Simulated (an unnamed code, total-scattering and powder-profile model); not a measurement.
## The PDF of SrNiBr₆

Space group R-3 (no. 148), a = 6.4258 Å, c = 18.5949 Å.

| site | atom | x | y | z |
| --- | --- | --- | --- | --- |
| 3b | Sr | 1/3 | 2/3 | 1/6 |
| 18f | Br | 0.9301 | 0.6641 | 0.2599 |
| 3a | Ni | 0 | 0 | 0 |

A made-up structure: cell and coordinates come from a PBEsol relaxation of a made-up starting structure.

G(r) = 4πr[ρ(r) − ρ₀] is calculated in real space: each pair gives a Gaussian of variance (Ui + Uj)(1 − δ₂/r² + Qbroad²r²) and weight bi bj/⟨b⟩², damped by exp(−(Qdamp r)²/2) and cut at Qmax. Settings: X-ray weights (bi = Z), Uiso Sr 0.004, Br 0.0038, Ni 0.0045 Å², Qmax 27 Å⁻¹, Qdamp 0.02 Å⁻¹, Qbroad 0.02 Å⁻¹, δ₂ 0 Å², r up to 10.0 Å.

Predict G(r) up to 10 Å.

| maximum (Å) | G (Å⁻²) | heaviest pairs near it |
| --- | --- | --- |
| 2.38 | 1.2 | Br–Ni 2.377 Å, 1 per Br on average |
| 3.38 | 4.4 | Br–Br 3.354 to 3.416 Å, 6 per Br on average |
| 4.28 | 1.0 | Sr–Br 4.215 Å, 6 per Sr on average; Br–Br 4.323 Å, 2 per Br on average |

Weights bi bj/⟨b⟩² an atom pair: Sr–Sr 1.21, Sr–Br 1.12, Sr–Ni 0.89, Br–Br 1.03, Br–Ni 0.82, Ni–Ni 0.66.

Further pairs under 3.3 Å, not among the heaviest above: Sr–Br 3.110 Å, 6 per Sr.

Maxima of clear prominence from the shortest distance on, r in Å (G in Å⁻²): 2.38 (1.2), 3.38 (4.4), 4.28 (1.0), 4.81 (1.5), 5.22 (0.8), 5.89 (0.3), 6.41 (2.8), 7.23 (1.3), 7.89 (0.5), 8.47 (0.2), 9.17 (1.9), 9.66 (3.8).

Measured cost: 63 s on 4 threads of AMD EPYC 7B13 (Zen 3), shared host (unnamed code, cell relaxation, PBEsol, spin-polarised, SrNiBr6, 8 atoms, k-mesh 5×5×5, cutoff 420 eV).

[A formula made up here can match a known compound.]
